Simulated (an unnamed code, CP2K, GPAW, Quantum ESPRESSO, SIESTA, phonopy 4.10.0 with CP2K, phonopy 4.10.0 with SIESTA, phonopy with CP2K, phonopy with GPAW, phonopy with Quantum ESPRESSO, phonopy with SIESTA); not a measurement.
# AgGeCl3 (Pm-3m): zone-centre modes from displaced atoms, part 2 of 2

Wanted: relaxed cell and Γ modes of AgGeCl3 (Pm-3m), from more than one program.

Quantum ESPRESSO 7.5; DFT LDA, scalar-relativistic, plane waves, JTH PAW pseudopotentials (first level; the others are named where they enter).

So far, highest optical zone-centre mode (no LO-TO term) (cm⁻¹): step 5 (from forces to phonons, Quantum ESPRESSO LDA (own cell)) 185; step 8 (from forces to phonons, GPAW LDA (own cell)) 192.

The structure was built from a prototype and need not be the compound's stable phase.

**11. Forces on displaced atoms, CP2K LDA DZVP-MOLOPT-SR-GTH (own cell)**

File forces.py:

```python
import os
import numpy as np
from ase.io import read, write
from ase.units import Rydberg
from ase.calculators.cp2k import CP2K
from glob import glob

INP = '''&FORCE_EVAL
 &DFT
  &XC
   &XC_FUNCTIONAL PADE
   &END
  &END
  &MGRID
   REL_CUTOFF 60
  &END
  &QS
   EPS_DEFAULT 1E-12
  &END
  &KPOINTS
   SCHEME MONKHORST-PACK 8 8 8
   GAMMA_CENTERED T
  &END
  &SCF
   EPS_SCF 2E-8
   SCF_GUESS ATOMIC
   ADDED_MOS 10
   &DIAGONALIZATION
   &END
   &MIXING
    METHOD BROYDEN_MIXING
    ALPHA 0.2
    NBUFFER 10
   &END
   &SMEAR
    METHOD FERMI_DIRAC
    ELECTRONIC_TEMPERATURE 1160
   &END
  &END
 &END
&END'''

def calculator(label):
    return CP2K(command='mpirun -n 4 cp2k.psmp -s', label=label, xc=None, basis_set='DZVP-MOLOPT-SR-GTH', basis_set_file='BASIS_MOLOPT',
                potential_file='GTH_POTENTIALS', pseudo_potential='GTH-PADE', cutoff=800 * Rydberg, max_scf=200,
                stress_tensor=False, print_level='MEDIUM', inp=INP)

forces = []
for name in sorted(glob('POSCAR-*')):
    atoms = read(name, format='vasp')
    atoms.calc = calculator(name.replace('POSCAR', 'disp'))
    forces.append(atoms.get_forces())
    print(name, 'energy', round(atoms.get_potential_energy(), 6), 'eV  largest force', round(float(abs(forces[-1]).max()), 5), 'eV/A', flush=True)
    atoms.calc.close()
np.save('forces.npy', np.array(forces))
```

File POSCAR:

```
Ag Ge Cl
 1.0000000000000000
     4.9082879999999980    0.0000000000000000    0.0000000000000000
     0.0000000000000000    4.9082879999999980    0.0000000000000000
     0.0000000000000000    0.0000000000000000    4.9082879999999980
 Ag  Ge  Cl 
   1   1   3
Direct
  0.0000000000000000  0.0000000000000000  0.0000000000000000
  0.5000000000000000  0.5000000000000000  0.5000000000000000
  0.5000000000000000  0.5000000000000000  0.0000000000000000
  0.5000000000000000  0.0000000000000000  0.5000000000000000
  0.0000000000000000  0.5000000000000000  0.5000000000000000
```

File displace.py:

```python
import phonopy
from phonopy.interface.calculator import read_crystal_structure, write_supercells_with_displacements

cell, info = read_crystal_structure('POSCAR', interface_mode='vasp')
ph = phonopy.Phonopy(cell, supercell_matrix=[1, 1, 1], primitive_matrix='P')
ph.generate_displacements(distance=0.01)
write_supercells_with_displacements('vasp', ph.supercell, ph.supercells_with_displacements)
ph.save('phonopy_disp.yaml')
print(len(ph.supercells_with_displacements), 'displaced supercells of', len(ph.supercell), 'atoms')
```

The run is started by

```
$ python displace.py
$ python forces.py
```

Numbers from this step:

```yaml
net_force_left_over_by_displaced_cell: 1.00e-5, 0, 0 eV/Å
```

The largest force components lie between 0.0088 and 0.022 eV/Å.

**12. Force constants by phonopy, CP2K LDA DZVP-MOLOPT-SR-GTH (own cell)**

File phonons.py:

```python
import numpy as np
import phonopy

ph = phonopy.load('phonopy_disp.yaml', produce_fc=False, is_nac=False)
f = np.load('forces.npy')
ph.forces = f - f.mean(axis=1, keepdims=True)
ph.produce_force_constants()
ph.symmetrize_force_constants()
ph.run_qpoints([[0, 0, 0]])
print('THz', np.round(ph.qpoints.frequencies[0], 3))
ph.set_irreps([0, 0, 0], degeneracy_tolerance=0.05)
ph.show_irreps()
```

The run is started by

```
$ python phonons.py
```

Worked out from the results:

- highest optical zone-centre mode (no LO-TO term): 175.4 cm⁻¹
- lowest optical zone-centre mode: -83.16 cm⁻¹

No LO-TO term; unit eigenvectors of the mass-weighted matrix. The modes at Γ (shares of kinetic energy by element, %) (negative means imaginary):

```
mode  frequency (cm⁻¹)  symmetry  Ag %  Ge %  Cl %
   1             -83.2       T1u    51     0    49
   2             -83.2       T1u    51     0    49
   3             -83.2       T1u    51     0    49
   4             -44.7       T2u     0     0   100
   5             -44.7       T2u     0     0   100
   6             -44.7       T2u     0     0   100
   7               0.0       T1u    38    25    37
   8               0.0       T1u    38    25    37
   9               0.0       T1u    38    25    37
  10              60.2       T1u    12    72    16
  11              60.2       T1u    12    72    16
  12              60.2       T1u    12    72    16
  13             175.4       T1u     0     2    98
  14             175.4       T1u     0     2    98
  15             175.4       T1u     0     2    98
```

Displacements in mode 2 (-83.2 cm⁻¹), the largest set to 1:
```
Ag1  0.00  0.32  0.89
Ge2  0.00 -0.02 -0.05
Cl3  0.00 -0.36 -0.61
Cl4  0.00 -0.22 -1.00
Cl5  0.00 -0.36 -1.00
```

Displacements in mode 12 (60.2 cm⁻¹), the largest set to 1:
```
Ag1 -0.09 -0.33 -0.10
Ge2  0.26  1.00  0.30
Cl3 -0.12 -0.47 -0.03
Cl4 -0.12 -0.11 -0.14
Cl5 -0.03 -0.47 -0.14
```

The highest optical mode goes from 185 cm⁻¹ in the first level to 175 cm⁻¹, in a cell 0.1 % larger, far more than the cell should explain.

**13. Side by side: Quantum ESPRESSO LDA JTH PAW 50 (own cell) and CP2K LDA DZVP-MOLOPT-SR-GTH 800 (own cell)**

Numbers from this step:

- root-mean-square difference: 12.62 cm⁻¹
- largest difference: 21.99 cm⁻¹

Optical modes, paired by symmetry label. Frequencies side by side, by row:

```
q (reciprocal lattice)  mode  Quantum ESPRESSO LDA JTH PAW 50 (own cell) (cm⁻¹)  CP2K LDA DZVP-MOLOPT-SR-GTH 800 (own cell) (cm⁻¹)
                 0 0 0     1                                             -80.15                                             -83.16
                 0 0 0     2                                             -80.15                                             -83.16
                 0 0 0     3                                             -80.15                                             -83.16
                 0 0 0     4                                             -37.85                                             -44.68
                 0 0 0     5                                             -37.85                                             -44.68
                 0 0 0     6                                             -37.85                                             -44.68
                 0 0 0    10                                              82.24                                              60.25
                 0 0 0    11                                              82.24                                              60.25
                 0 0 0    12                                              82.24                                              60.25
                 0 0 0    13                                              185.3                                              175.4
                 0 0 0    14                                              185.3                                              175.4
                 0 0 0    15                                              185.3                                              175.4
```

The largest difference on the solved modes is 22.0 cm⁻¹, 12 % of the first level's highest frequency, on a mode that goes from 82 to 60 cm⁻¹.

**14. Forces on displaced atoms, SIESTA LDA TZP**

Strictly confined atomic orbitals (TZP) keep the basis small; forces then carry an error of the basis and a ripple from the real-space grid.

This step: DFT LDA, numerical atomic orbitals (TZP), PseudoDojo norm-conserving pseudopotentials converted to PSML (SIESTA 5.4.2).

File forces.py:

```python
import os
import numpy as np
from ase.io import read, write
from ase.units import Rydberg
from ase.calculators.siesta import Siesta
from ase.calculators.siesta.parameters import Species
from glob import glob

def calculator(label):
    return Siesta(label='siesta', directory=label, command='mpirun -n 4 siesta < PREFIX.fdf > PREFIX.out', xc='PW92', basis_set='TZP',
                  energy_shift=0.02 * Rydberg, mesh_cutoff=800 * Rydberg, spin='non-polarized', pseudo_path=os.path.abspath('pseudo'), symlink_pseudos=True,
                  species=[Species(symbol=e, basis_set='TZP', pseudopotential=e + '.psml') for e in ['Ag', 'Ge', 'Cl']],
                  fdf_arguments={'kgrid.MonkhorstPack': ['8 0 0 0.0', '0 8 0 0.0', '0 0 8 0.0'], 'SCF.DM.Tolerance': 1e-6, 'MaxSCFIterations': 200, 'SCF.MustConverge': True,
                                 'ElectronicTemperature': '0.1 eV', 'SCF.Mixer.Weight': 0.2, 'SCF.Mixer.History': 8, 'Diag.ParallelOverK': True,
                                 'Grid.CellSampling': ['0.5 0.5 0.0', '0.5 0.0 0.5', '0.0 0.5 0.5']})

forces = []
for name in sorted(glob('POSCAR-*')):
    atoms = read(name, format='vasp')
    atoms.calc = calculator(name.replace('POSCAR', 'disp'))
    forces.append(atoms.get_forces())
    print(name, 'energy', round(atoms.get_potential_energy(), 6), 'eV  largest force', round(float(abs(forces[-1]).max()), 5), 'eV/A', flush=True)
np.save('forces.npy', np.array(forces))
```

File POSCAR:

```
Ag Ge Cl
 1.0000000000000000
     4.9074174000000008    0.0000000000000000    0.0000000000000000
     0.0000000000000000    4.9074174000000008    0.0000000000000000
     0.0000000000000000    0.0000000000000000    4.9074174000000008
 Ag  Ge  Cl 
   1   1   3
Direct
  0.0000000000000000  0.0000000000000000  0.0000000000000000
  0.5000000000000000  0.5000000000000000  0.5000000000000000
  0.5000000000000000  0.5000000000000000  0.0000000000000000
  0.5000000000000000  0.0000000000000000  0.5000000000000000
  0.0000000000000000  0.5000000000000000  0.5000000000000000
```

displace.py is that of step 11.

The run is started by

```
$ python displace.py
$ python forces.py
```

Numbers from this step:

| Item | Value |
| --- | --- |
| net force left over, by displaced cell | 7.70e-4, 8.00e-5, 5.70e-4 eV/Å |

The largest force components lie between 0.011 and 0.033 eV/Å.

**15. From forces to phonons, SIESTA LDA TZP**

phonons.py is that of step 12.

The run is started by

```
$ python phonons.py
```

Worked out from the results:

* highest optical zone-centre mode (no LO-TO term): 210.7 cm⁻¹
* lowest optical zone-centre mode: -95.66 cm⁻¹

No LO-TO term; unit eigenvectors of the mass-weighted matrix. The modes at Γ (shares of kinetic energy by element, %) (negative means imaginary):

```
mode  frequency (cm⁻¹)  symmetry  Ag %  Ge %  Cl %
   1             -95.7       T1u    39     1    60
   2             -95.7       T1u    39     1    60
   3             -95.7       T1u    39     1    60
   4             -87.0       T2u     0     0   100
   5             -87.0       T2u     0     0   100
   6             -87.0       T2u     0     0   100
   7               0.0       T1u    38    25    37
   8               0.0       T1u    38    25    37
   9               0.0       T1u    38    25    37
  10              52.0       T1u    23    62    15
  11              52.0       T1u    23    62    15
  12              52.0       T1u    23    62    15
  13             210.7       T1u     0    12    88
  14             210.7       T1u     0    12    88
  15             210.7       T1u     0    12    88
```

The highest optical mode goes from 185 cm⁻¹ in the first level to 211 cm⁻¹ in the same cell.

**16. The two compared: Quantum ESPRESSO LDA JTH PAW 50 (own cell) and SIESTA LDA TZP**

Numbers from this step:

```yaml
root_mean_square_difference: 32.45 cm⁻¹
largest_difference: 49.12 cm⁻¹
```

Optical modes, paired by symmetry label. Frequencies side by side, by row:

```
q (reciprocal lattice)  mode  Quantum ESPRESSO LDA JTH PAW 50 (own cell) (cm⁻¹)  SIESTA LDA TZP (cm⁻¹)
                 0 0 0     1                                             -80.15                 -95.66
                 0 0 0     2                                             -80.15                 -95.66
                 0 0 0     3                                             -80.15                 -95.66
                 0 0 0     4                                             -37.85                 -86.97
                 0 0 0     5                                             -37.85                 -86.97
                 0 0 0     6                                             -37.85                 -86.97
                 0 0 0    10                                              82.24                  52.02
                 0 0 0    11                                              82.24                  52.02
                 0 0 0    12                                              82.24                  52.02
                 0 0 0    13                                              185.3                  210.7
                 0 0 0    14                                              185.3                  210.7
                 0 0 0    15                                              185.3                  210.7
```

The largest difference on the solved modes is 49.1 cm⁻¹, 27 % of the first level's highest frequency, on a mode that goes from 38i to 87i cm⁻¹.

**17. All levels side by side**

Results are set side by side.

Optical modes at the zone centre, no LO-TO term. Levels:

```
                                     level  volume (Å³/atom)  highest (cm⁻¹)  median (cm⁻¹)  lowest optical (cm⁻¹)  imaginary modes
Quantum ESPRESSO LDA JTH PAW 50 (own cell)             23.64           185.3           22.2                  -80.2                6
                   GPAW LDA 500 (own cell)             23.54             192           25.5                  -79.6                6
CP2K LDA DZVP-MOLOPT-SR-GTH 800 (own cell)             23.65           175.4            7.8                  -83.2                6
                            SIESTA LDA TZP             23.64           210.7          -17.5                  -95.7                6
```

The highest mode spans 175.4 to 210.7 cm⁻¹ over the rows.

**18. Results**

* space group after relaxation: Pm-3m
* highest and lowest optical mode, Quantum ESPRESSO LDA JTH PAW 50 (own cell): 185 and -80 cm⁻¹
* highest and lowest optical mode, GPAW LDA 500 (own cell): 192 and -80 cm⁻¹
* highest and lowest optical mode, CP2K LDA DZVP-MOLOPT-SR-GTH 800 (own cell): 175 and -83 cm⁻¹
* highest and lowest optical mode, SIESTA LDA TZP: 211 and -96 cm⁻¹
* highest optical zone-centre mode (no LO-TO term) (first level): 185.3 cm⁻¹

In words: With Quantum ESPRESSO LDA the optical modes of AgGeCl3 at the zone centre run from 80i to 185 cm⁻¹, so the structure is a saddle point at this level. In the first level's cell, SIESTA LDA TZP misses Quantum ESPRESSO LDA JTH PAW 50 by 18 % of its highest frequency (root mean square). Each in its own relaxed cell, GPAW LDA 500 misses Quantum ESPRESSO LDA JTH PAW 50 by 2.2 %, and CP2K LDA DZVP-MOLOPT-SR-GTH 800, the farthest, misses it by 6.8 % of its highest frequency (root mean square). Of the further levels GPAW LDA 500 (own cell) and CP2K LDA DZVP-MOLOPT-SR-GTH 800 (own cell) stand closest, 8.7 % apart by the same measure. Imaginary modes count as negative numbers here; near zero a small change of the force constants moves a frequency far, so these shares overstate differences in soft modes and another measure could rank the levels otherwise. Every level has imaginary modes at the zone centre, so this structure is a saddle point. These are harmonic frequencies at zero temperature: anharmonic shifts and linewidths and thermal expansion are left out. In a metal the frequencies hang on the k mesh and the smearing, most of all near Kohn anomalies. The unnamed code's run uses PAW files made for PBE under another functional. The structure is a hypothetical one, built on a prototype. The electrons are smeared by 0.0999611 and 0.1 eV in the forces, which acts like an electron temperature; in a metal or semimetal, modes can move by several per cent with it and with the k mesh.

[Host names and launcher messages were left out of these logs when they were recorded.]

[Logs are printed without paths, hosts, clocks, repeated set-up lines and the standing remarks that a program may print on its own settings, such as how far it seeks lower states.]

[Hosts, paths, dates, database ids (printed as entryN), source tags and the programs' standing remarks are cut or masked in the printed files.]
